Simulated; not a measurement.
**Elastic response of (9,9) carbon nanotube bundle (108 atoms)**

How stiff is (9,9) carbon nanotube bundle (108 atoms)?

Program: an electronic-structure code. Level of theory: Kohn-Sham DFT, PBE+D4, PAW (set soft_2), plane waves. Results are calculated unless marked as measured.

**1. The structure**

The cell holds 108 atoms: 108 C. Its edges and angles: a = 15.506 Å, b = 15.506 Å, c = 7.380 Å, α = 90.0°, β = 90.0°, γ = 120.0°. It derives from C (graphene). Graphene sheet (a = 2.46 Å) rolled into a (9,9) tube of diameter 12.21 Å, 3 periods, hexagonal bundle with 3.3 Å between walls; not relaxed, displaced by a Gaussian of 0.02 Å.

**2. Single point at the start**

A single point comes first, to see the forces before anything moves.

File input.yaml:

```yaml
crystal:
  lattice:
    - [15.50642, 0.0, 0.0]
    - [-7.75321, 13.42896, 0.0]
    - [0.0, 0.0, 7.38]
  atoms:
    - { symbol: C, position: [0.41636, 0.05099, 0.16889] }
    - { symbol: C, position: [0.43638, 0.10551, 0.99946] }
    - { symbol: C, position: [0.45164, 0.20309, 0.00272] }
    - { symbol: C, position: [0.45437, 0.24856, 0.16428] }
    - { symbol: C, position: [0.43613, 0.33116, 0.16892] }
    - { symbol: C, position: [0.41591, 0.36379, 0.00037] }
    - { symbol: C, position: [0.36246, 0.41582, 0.33423] }
    - { symbol: C, position: [0.3288, 0.43308, 0.1667] }
    - { symbol: C, position: [0.24836, 0.45248, 0.16788] }
    - { symbol: C, position: [0.20412, 0.45388, 0.00077] }
    - { symbol: C, position: [0.10426, 0.43559, 0.00052] }
    - { symbol: C, position: [0.05252, 0.41861, 0.17059] }
    - { symbol: C, position: [0.94821, 0.36564, 0.16734] }
    - { symbol: C, position: [0.89422, 0.32952, 0.33277] }
    - { symbol: C, position: [0.79617, 0.24984, 0.33494] }
    - { symbol: C, position: [0.74977, 0.20416, 0.17078] }
    - { symbol: C, position: [0.6712, 0.1073, 0.16556] }
    - { symbol: C, position: [0.63332, 0.05222, 0.99715] }
    - { symbol: C, position: [0.58239, 0.9469, 0.99826] }
    - { symbol: C, position: [0.56404, 0.89798, 0.16305] }
    - { symbol: C, position: [0.54694, 0.79841, 0.16201] }
    - { symbol: C, position: [0.54527, 0.74854, 0.99748] }
    - { symbol: C, position: [0.56504, 0.67009, 0.00455] }
    - { symbol: C, position: [0.5828, 0.63525, 0.16743] }
    - { symbol: C, position: [0.63709, 0.58354, 0.16804] }
    - { symbol: C, position: [0.66887, 0.56415, 0.99784] }
    - { symbol: C, position: [0.74851, 0.54563, 0.99754] }
    - { symbol: C, position: [0.79634, 0.5468, 0.17111] }
    - { symbol: C, position: [0.89338, 0.56176, 0.16635] }
    - { symbol: C, position: [0.94582, 0.58224, 0.9993] }
    - { symbol: C, position: [0.05135, 0.63671, 9.0e-05] }
    - { symbol: C, position: [0.10699, 0.66915, 0.16644] }
    - { symbol: C, position: [0.20415, 0.75091, 0.17052] }
    - { symbol: C, position: [0.24772, 0.79475, 0.3355] }
    - { symbol: C, position: [0.33224, 0.89705, 0.33216] }
    - { symbol: C, position: [0.36399, 0.94797, 0.16232] }
    - { symbol: C, position: [0.41614, 0.05248, 0.50421] }
    - { symbol: C, position: [0.43674, 0.10429, 0.33845] }
    - { symbol: C, position: [0.45283, 0.20287, 0.33629] }
    - { symbol: C, position: [0.45364, 0.24675, 0.49751] }
    - { symbol: C, position: [0.4346, 0.33006, 0.50364] }
    - { symbol: C, position: [0.41894, 0.36666, 0.33099] }
    - { symbol: C, position: [0.36433, 0.41607, 0.6646] }
    - { symbol: C, position: [0.33259, 0.43752, 0.49541] }
    - { symbol: C, position: [0.24781, 0.45151, 0.4988] }
    - { symbol: C, position: [0.20319, 0.45355, 0.33174] }
    - { symbol: C, position: [0.1061, 0.43665, 0.33334] }
    - { symbol: C, position: [0.05261, 0.41875, 0.49965] }
    - { symbol: C, position: [0.94362, 0.36332, 0.50558] }
    - { symbol: C, position: [0.89469, 0.3306, 0.66424] }
    - { symbol: C, position: [0.7965, 0.2495, 0.66407] }
    - { symbol: C, position: [0.75122, 0.20411, 0.4974] }
    - { symbol: C, position: [0.67087, 0.10551, 0.49799] }
    - { symbol: C, position: [0.6364, 0.05262, 0.32857] }
    - { symbol: C, position: [0.5816, 0.94634, 0.33194] }
    - { symbol: C, position: [0.56237, 0.89559, 0.50004] }
    - { symbol: C, position: [0.54657, 0.79514, 0.50214] }
    - { symbol: C, position: [0.54681, 0.74766, 0.32707] }
    - { symbol: C, position: [0.5631, 0.66808, 0.33533] }
    - { symbol: C, position: [0.58182, 0.6359, 0.49713] }
    - { symbol: C, position: [0.63636, 0.58297, 0.50592] }
    - { symbol: C, position: [0.66871, 0.56252, 0.33632] }
    - { symbol: C, position: [0.74988, 0.54825, 0.3317] }
    - { symbol: C, position: [0.79531, 0.54534, 0.49873] }
    - { symbol: C, position: [0.89418, 0.56457, 0.49659] }
    - { symbol: C, position: [0.94773, 0.58411, 0.33263] }
    - { symbol: C, position: [0.05315, 0.63588, 0.33579] }
    - { symbol: C, position: [0.1061, 0.66908, 0.49686] }
    - { symbol: C, position: [0.20253, 0.74797, 0.50125] }
    - { symbol: C, position: [0.24873, 0.79578, 0.66601] }
    - { symbol: C, position: [0.33197, 0.89678, 0.66469] }
    - { symbol: C, position: [0.36448, 0.94678, 0.50348] }
    - { symbol: C, position: [0.41515, 0.05242, 0.83817] }
    - { symbol: C, position: [0.43546, 0.10475, 0.66376] }
    - { symbol: C, position: [0.45316, 0.20246, 0.66933] }
    - { symbol: C, position: [0.45313, 0.24895, 0.83477] }
    - { symbol: C, position: [0.4343, 0.33083, 0.83496] }
    - { symbol: C, position: [0.41571, 0.3648, 0.66387] }
    [... 24 atom lines left out ...]
    - { symbol: C, position: [0.05345, 0.63768, 0.66467] }
    - { symbol: C, position: [0.10456, 0.66817, 0.83544] }
    - { symbol: C, position: [0.20258, 0.74889, 0.83398] }
    - { symbol: C, position: [0.24972, 0.79865, 0.99944] }
    - { symbol: C, position: [0.32934, 0.89411, 0.99325] }
    - { symbol: C, position: [0.35988, 0.94578, 0.83524] }
kpoints:
  mp_grid: { grid: [1, 1, 2] }
hamiltonian:
  xc: pbe
  dispersion: d4
scf:
  occupations: { method: gaussian, width: 0.025 }
output:
  forces: true
```

Launch:

```bash
dft run input.yaml --threads 4 --pin off --max-ram 8192MiB --backend cpu --events-out ev --progress --plain --runs-dir out
```

Numbers of over 12 decimals in the logs are rounded to 6 here.

The program printed:

```text
[...]
Pseudopotentials: kind: paw
Pseudopotential: C, paw, valence charge 4, recommended cutoff 420 eV (normal), C.paw
[... 5 lines on functional and potentials left out ...]
Crystal: 108 atoms, lattice volume = 1536.775 Å³
Basis set: ecut = 420 eV, 30037 PW (Γ), exchange–correlation on 216×216×100 points (8 copies of the dense FFT grid, shifted against one another)
Bands: 324, of which v1, the nominal top of the filled ones, is band 216 counted from 1 (215 counted from 0)
Symmetry: 1 space group operations
Space group: P1 (ITA 1), of the structure as read, at distance tolerance 1.2e-4 Å
k-points: 2
[... 3 lines on functional and potentials left out ...]
Initial density: superposition of atomic densities (neutral atoms: chi_scale 0, normalization atom), corrected by the library's trained network
Initial wavefunctions: pseudopotential atomic-orbital guess
[...]
SCF iter   1: F=—  HF=-27106.860875 eV  |F-HF|=—  |Δ(HF+E_count)|=         —  Δρ=3.96e-3  dr2=5.34e-1  ethr=1.77e-3  ⟨swp⟩=7.5  Hψ=3258  notcnv=0  defer=170
preconditioner: auto → LDOS  [insulator: Δε(μ)=0.058 eV  Ē_g=15.196 eV  σ=0.025 eV  W_gap=0.90  n_scr=280 (ndim 8)  ℏωp=19.7 eV  f_vac=0.372  D(μ)=11.78/eV (n_scr^D=44)  ε∞_Penn≈2.7  β→1.0]
SCF iter   2: F=—  HF=-27106.906444 eV  |F-HF|=—  |Δ(HF+E_count)|=   4.56e-2  Δρ=3.13e-3  dr2=4.69e-1  ethr=1.24e-4  ⟨swp⟩=4.0  Hψ=1524  notcnv=0  defer=205
SCF iter   3: F=—  HF=-27106.782152 eV  |F-HF|=—  |Δ(HF+E_count)|=   1.24e-1  Δρ=5.11e-4  dr2=6.76e-3  ethr=1.09e-4  ⟨swp⟩=2.5  Hψ=776  notcnv=0  defer=57
automatic band count: iteration 3 solves 250 bands in place of 324: the levels show a gap, and the empty bands left out lie too high to hold charge; the band table lists the bands solved (type scf.n_extra_bands for more)
SCF iter   4: F=—  HF=-27106.783586 eV  |F-HF|=—  |Δ(HF+E_count)|=   1.43e-3  Δρ=1.97e-4  dr2=9.31e-4  ethr=1.56e-6  ⟨swp⟩=2.0  Hψ=841  notcnv=0  defer=57
SCF iter   5: F=—  HF=-27106.783602 eV  |F-HF|=—  |Δ(HF+E_count)|=   1.63e-5  Δρ=9.52e-5  dr2=2.32e-4  ethr=2.15e-7  ⟨swp⟩=2.0  Hψ=806  notcnv=0  defer=57
[...]
SCF iter  10: F=—  HF=-27106.782290 eV  |F-HF|=—  |Δ(HF+E_count)|=   2.73e-7  Δρ=1.59e-6  dr2=1.11e-7  ethr=2.31e-11  ⟨swp⟩=4.0  Hψ=1698  notcnv=0
SCF iter  11: F=-27106.782290 eV  HF=-27106.782290 eV  |F-HF|=1.00e-8  |Δ(HF+E_count)|=   2.38e-8  Δρ=7.88e-7  dr2=2.26e-8  ethr=2.31e-11  ⟨swp⟩=4.0  Hψ=1394  notcnv=0
SCF 1 converged in 11 iterations: F = -27106.782290 eV  dr2 = 2.26e-8
[...]
SCF converged after 11 iterations
Free energy (F): -27106.782290 eV
Harris-Foulkes:  -27106.782290 eV  (|F-HF|=1.00e-8)
Internal energy: -27106.777597 eV  (E = F + TS)
E sigma→0 (E₀):  -27106.779943 eV
Entropy (-TS):   -0.004693 eV (-0.043 meV/atom)
Fermi energy:    2.693473 eV
--- Per-component energies (eV) ---
[...]
Σ components = -27106.782290   (vs F -27106.782290, Δ=0.00e0)
--- Forces (eV/Å), atoms counted from 1 ---
  atom   1  C      0.09961903     1.85762073    -0.28259840
  atom   2  C     -0.17052722    -0.83422644     1.34576260
  atom   3  C      0.71448082     0.02542736    -1.32231798
  atom   4  C     -0.99706196     1.13152527     2.16838776
[...]
atom 108  C      0.96824764     1.93139628    -2.24402715
  max |Σ_I F_I| component: 2.35e-5 eV/Å
```

Wall time 26 s (4 threads of Arm Neoverse V1, shared host); peak memory 4.7 GiB; 1.7 min of CPU time.

The r.m.s. force at the start is 1.1 eV/Å.

**3. Cell and atoms relaxed**

The cell is relaxed with the atoms, since the starting lattice needn't suit this functional.

File input.yaml:

```yaml
crystal:
  lattice:
    - [15.50642, 0.0, 0.0]
    - [-7.75321, 13.42896, 0.0]
    - [0.0, 0.0, 7.38]
  atoms:
    [... the 108 atom lines of step 2 ...]
kpoints:
  mp_grid: { grid: [1, 1, 2] }
hamiltonian:
  xc: pbe
  dispersion: d4
scf:
  occupations: { method: gaussian, width: 0.025 }
output:
  forces: true
relax:
  f_tol: 0.05
  max_steps: 150
  cell: {}
```

The program printed:

```text
[...]
Crystal: 108 atoms, lattice volume = 1536.775 Å³
Basis set: ecut = 420 eV, 30037 PW (Γ), exchange–correlation on 216×216×100 points (8 copies of the dense FFT grid, shifted against one another)
Bands: 324, of which v1, the nominal top of the filled ones, is band 216 counted from 1 (215 counted from 0)
Symmetry: 1 space group operations
[...]
k-points: 2
[...]
SCF iter   1: F=—  HF=-27106.860872 eV  |F-HF|=—  |Δ(HF+E_count)|=         —  Δρ=3.96e-3  dr2=5.34e-1  ethr=1.77e-3  ⟨swp⟩=7.5  Hψ=3258  notcnv=0  defer=170
[...]
SCF iter  11: F=-27106.782290 eV  HF=-27106.782290 eV  |F-HF|=9.19e-9  |Δ(HF+E_count)|=   2.32e-8  Δρ=7.79e-7  dr2=2.20e-8  ethr=2.31e-11  ⟨swp⟩=3.5  Hψ=1540  notcnv=0
SCF 1 converged in 11 iterations: F = -27106.782290 eV  dr2 = 2.20e-8
[...]
relax step   1: F+E_penalty+E_count = -27106.78228996 eV  Δ(F+E_penalty+E_count) = +0.000e0 eV  max|allowed force component| = 3.796e0 eV/Å  Δτ_max = 0.0000 Å  P = +1.526 GPa  Ω = 1536.775 Å³  (11 SCF iters, dr2 threshold 1.00e-7 eV, accepted)
[...]
relax step   2: F+E_penalty+E_count = -27109.08012911 eV  Δ(F+E_penalty+E_count) = -2.298e0 eV  max|allowed force component| = 1.580e0 eV/Å  Δτ_max = 0.1944 Å  P = +0.450 GPa  Ω = 1479.741 Å³  energy of the carried Pulay correction = +1.247e-1 eV  (9 SCF iters, dr2 threshold 1.08e-5 eV, accepted)
[...]
relax step   3: F+E_penalty+E_count = -27109.61644478 eV  Δ(F+E_penalty+E_count) = -5.363e-1 eV  max|allowed force component| = 3.817e-1 eV/Å  Δτ_max = 0.0700 Å  P = -0.284 GPa  Ω = 1510.247 Å³  energy of the carried Pulay correction = +5.741e-2 eV  (8 SCF iters, dr2 threshold 1.08e-5 eV, accepted)
[...]
relax step   4: F+E_penalty+E_count = -27109.67156509 eV  Δ(F+E_penalty+E_count) = -5.512e-2 eV  max|allowed force component| = 6.467e-2 eV/Å  Δτ_max = 0.0150 Å  P = +0.079 GPa  Ω = 1504.515 Å³  energy of the carried Pulay correction = +6.994e-2 eV  (7 SCF iters, dr2 threshold 9.11e-6 eV, accepted)
[...]
relax step   5: F+E_penalty+E_count = -27109.67530756 eV  Δ(F+E_penalty+E_count) = -3.742e-3 eV  max|allowed force component| = 1.256e-2 eV/Å  Δτ_max = 0.0086 Å  P = +0.003 GPa  Ω = 1505.161 Å³  energy of the carried Pulay correction = +6.853e-2 eV  (7 SCF iters, dr2 threshold 3.09e-7 eV, accepted)
relax step   6: F+E_penalty+E_count = -27109.61723084 eV  Δ(F+E_penalty+E_count) = +5.808e-2 eV  max|allowed force component| = 1.331e-2 eV/Å  Δτ_max = 0.0000 Å  P = -0.063 GPa  Ω = 1505.161 Å³  stress off target by 8.92e-2 GPa  SCF on the basis re-selected at this cell (its energy is not comparable with the rows above)  (6 SCF iters)
[...]
relax step   7: F+E_penalty+E_count = -27109.62275578 eV  Δ(F+E_penalty+E_count) = -5.525e-3 eV  max|allowed force component| = 1.135e-2 eV/Å  Δτ_max = 0.0055 Å  P = +0.004 GPa  Ω = 1502.900 Å³  energy of the carried Pulay correction = +4.974e-3 eV  (8 SCF iters, dr2 threshold 1.99e-8 eV, accepted)
[...]
relax step   8: F+E_penalty+E_count = -27109.61958159 eV  Δ(F+E_penalty+E_count) = +3.174e-3 eV  max|allowed force component| = 1.149e-2 eV/Å  Δτ_max = 0.0000 Å  P = +0.002 GPa  Ω = 1502.900 Å³  stress off target by 1.26e-2 GPa  SCF on the basis re-selected at this cell (its energy is not comparable with the rows above)  (5 SCF iters)
[...]
SCF converged after 5 iterations
Free energy (F): -27109.619582 eV
[...]
Internal energy: -27109.619582 eV  (E = F + TS)
E sigma→0 (E₀):  -27109.619582 eV
Fermi energy:    2.772370 eV
[...]
--- Forces (eV/Å), atoms counted from 1 ---
  atom   1  C     -0.00044563    -0.01074169     0.00008291
  atom   2  C     -0.00328949     0.00417957    -0.00391504
  atom   3  C      0.00489479    -0.00374357     0.00179814
  atom   4  C     -0.00319585     0.00618995    -0.00364141
  atom   5  C      0.00266869    -0.00492041     0.00240466
  atom   6  C     -0.00276975     0.00183296    -0.00109613
  atom   7  C      0.00619172    -0.00309085     0.00047859
  atom   8  C     -0.00579416     0.00039807    -0.00142801
  atom   9  C      0.00768221     0.00008279     0.00123574
  atom  10  C     -0.00759757     0.00197095    -0.00103040
  atom  11  C      0.00724851    -0.00013531    -0.00236316
  atom  12  C     -0.00438138    -0.00294705     0.00165538
  atom  13  C      0.00784301     0.00268524    -0.00034310
  atom  14  C     -0.00575290    -0.00493069    -0.00257631
[...]
atom 107  C     -0.00669856    -0.01036516    -0.00440061
  atom 108  C      0.00334286     0.00908473     0.00245790
  max |Σ_I F_I| component: 5.17e-6 eV/Å
--- Stress (GPa, compression-positive) ---
       -0.003693       0.000790      -0.000044
        0.000790      -0.004180      -0.000317
       -0.000044      -0.000317       0.012615
  P = ⅓ Tr σ = 0.0016 GPa (0.016 kbar)
--- Relaxed structure (6 steps of the walk, 6 accepted, 2 SCFs on fresh bases) ---
  F+E_penalty+E_count = -27109.61958159 eV   max|allowed force component| = 1.149e-2 eV/Å   (the final SCF, on the basis selected at the relaxed cell)
  cell:  # Å, volume = 1502.9001 Å³
    - [15.345149, -0.00285851, -0.00499407]
    - [-7.675050, 13.292065, 0.0062194]
    - [-0.00237684, 0.00204566, 7.369081]
  atoms:
    - { symbol: C, position: [0.422864, 0.052542, 0.166959] }
    - { symbol: C, position: [0.441730, 0.105363, 1.000227] }
    - { symbol: C, position: [0.461805, 0.206752, 7.728938688291665e-5] }
    - { symbol: C, position: [0.461950, 0.253233, 0.166663] }
[...]
- { symbol: C, position: [0.368947, 0.945121, 0.833732] }
```

Run time: 3.8 min. Hardware: 4 threads; peak memory 4.8 GiB.

The relaxation converged after 6 steps, with a largest force component of 0.011 eV/Å.

[end of part 1 of 3]

[Logs are printed without paths, hosts, clocks, repeated set-up lines and the standing remarks that a program may print on its own settings, such as how far it seeks lower states.]

[Hosts, paths, dates, database ids (printed as entryN), source tags and the programs' standing remarks are cut or masked in the printed files.]
